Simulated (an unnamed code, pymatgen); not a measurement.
## Simulating diffraction from MgPdS3

Aim: the powder lines of MgPdS3, from the structure by a short script. A made-up structure: cell and coordinates come from a r2SCAN relaxation of a made-up starting structure.

Library: pymatgen 2026.9.24; kinematic powder neutron diffraction, constant wavelength, bound coherent scattering lengths of natural elements, Lorentz factor 1/(sin² θ cos θ), nuclear scattering alone.

## Run 1: neutrons of λ = 1.494 Å

File sample.cif:

```cif
data_sample
_cell_length_a 4.68846
_cell_length_b 4.68846
_cell_length_c 4.68846
_cell_angle_alpha 90.0000
_cell_angle_beta 90.0000
_cell_angle_gamma 90.0000
_space_group_name_H-M_alt 'Pm-3m'
_space_group_IT_number 221
loop_
_space_group_symop_operation_xyz
  'x,y,z'
  '-x,-y,-z'
  '-y,x,z'
  'y,-x,-z'
  '-x,-y,z'
  'x,y,-z'
  'y,-x,z'
  '-y,x,-z'
  'x,-y,-z'
  '-x,y,z'
  '-y,-x,-z'
  'y,x,z'
  '-x,y,-z'
  'x,-y,z'
  'y,x,-z'
  '-y,-x,z'
  'z,x,y'
  '-z,-x,-y'
  'z,-y,x'
  '-z,y,-x'
  'z,-x,-y'
  '-z,x,y'
  'z,y,-x'
  '-z,-y,x'
  '-z,x,-y'
  'z,-x,y'
  '-z,-y,-x'
  'z,y,x'
  '-z,-x,y'
  'z,x,-y'
  '-z,y,x'
  'z,-y,-x'
  'y,z,x'
  '-y,-z,-x'
  'x,z,-y'
  '-x,-z,y'
  '-y,z,-x'
  'y,-z,x'
  '-x,z,y'
  'x,-z,-y'
  '-y,-z,x'
  'y,z,-x'
  '-x,-z,-y'
  'x,z,y'
  'y,-z,-x'
  '-y,z,x'
  'x,-z,y'
  '-x,z,-y'
loop_
_atom_site_label
_atom_site_type_symbol
_atom_site_fract_x
_atom_site_fract_y
_atom_site_fract_z
_atom_site_occupancy
  Pd1 Pd 0.500000 0.500000 0.500000 1
  S1 S 0.500000 0.000000 0.500000 1
  Mg1 Mg 0.000000 0.000000 0.000000 1
```

Contents of run.py:

```python
from pymatgen.analysis.diffraction.neutron import NDCalculator
from pymatgen.io.cif import CifParser

s = CifParser("sample.cif", occupancy_tolerance=1.01).parse_structures(primitive=False)[0]
print(s.composition.formula, "|", len(s), "sites | density %.3f g/cm^3" % s.density)
calc = NDCalculator(wavelength=1.494)
pat = calc.get_pattern(s, two_theta_range=(10, 80))
print("2theta      d       I   hkl x multiplicity")
for tt, d, i, hkls in zip(pat.x, pat.d_hkls, pat.y, pat.hkls):
    if i >= 0.1:
        print("%7.3f %7.4f %7.2f  " % (tt, d, i) + " ".join("(" + " ".join(map(str, h["hkl"])) + ")x%d" % h["multiplicity"] for h in hkls))
```

```console
$ python run.py
```

```text
Mg1 Pd1 S3 | 5 sites | density 3.656 g/cm^3
2theta      d       I   hkl x multiplicity
 18.336  4.6885   10.53  (1 0 0)x6
 26.044  3.3152   66.39  (1 1 0)x12
 32.039  2.7069   26.92  (1 1 1)x8
 37.163  2.3442   94.18  (2 0 0)x6
 41.742  2.0967    8.90  (2 1 0)x24
 45.943  1.9141   46.83  (2 1 1)x24
 53.570  1.6576  100.00  (2 2 0)x12
 57.107  1.5628    6.57  (2 2 1)x24 (3 0 0)x6
 60.508  1.4826   29.95  (3 1 0)x24
 63.799  1.4136   24.94  (3 1 1)x24
 66.999  1.3534   47.58  (2 2 2)x8
 70.124  1.3003    3.91  (3 2 0)x24
 73.189  1.2530   46.04  (3 2 1)x48
 79.183  1.1721   28.96  (4 0 0)x6
```

Time and hardware: 1.5 s on 4 threads of Arm Neoverse V2 (shared host), peak memory 0.17 GiB.

14 lines are printed; the strongest is 220 at 53.57° (d = 1.658 Å).

## Run 2: neutrons of λ = 1.494 Å

Changes to sample.cif:

```diff
@@ -69 +69,2 @@
-  Mg1 Mg 0.000000 0.000000 0.000000 1
+  Mg1 Mg 0.000000 0.000000 0.000000 0.5
+  Ca1 Ca 0.000000 0.000000 0.000000 0.5
```

```console
$ python run.py
```

```text
Ca0.5 Mg0.5 Pd1 S3 | 5 sites | density 3.783 g/cm^3
2theta      d       I   hkl x multiplicity
 18.336  4.6885   13.18  (1 0 0)x6
 26.044  3.3152   63.32  (1 1 0)x12
 32.039  2.7069   25.57  (1 1 1)x8
 37.163  2.3442   94.18  (2 0 0)x6
 41.742  2.0967   11.14  (2 1 0)x24
 45.943  1.9141   44.67  (2 1 1)x24
 53.570  1.6576  100.00  (2 2 0)x12
 57.107  1.5628    8.23  (2 2 1)x24 (3 0 0)x6
 60.508  1.4826   28.57  (3 1 0)x24
 63.799  1.4136   23.68  (3 1 1)x24
 66.999  1.3534   47.58  (2 2 2)x8
 70.124  1.3003    4.89  (3 2 0)x24
 73.189  1.2530   43.91  (3 2 1)x48
 79.183  1.1721   28.96  (4 0 0)x6
```

Time and hardware: 1.5 s on 4 threads of Arm Neoverse V2, on a shared host, peak memory 0.17 GiB.

14 lines are printed; the strongest is 220 at 53.57° (d = 1.658 Å), with Ca in place of Mg, at the fixed cell, x = 0.5.

**Reading.** The cell of run 1 is cubic, Pm-3m. In the true structure no condition holds for general hkl: the lattice is primitive. The space group sets no further condition on zones or rows. Absences alone leave P23, Pm-3, P432, P-43m and Pm-3m; intensities must choose among them.

[Logs are printed without paths, hosts, clocks, repeated set-up lines and the standing remarks that a program may print on its own settings, such as how far it seeks lower states.]

[A formula made up here can match a known compound.]
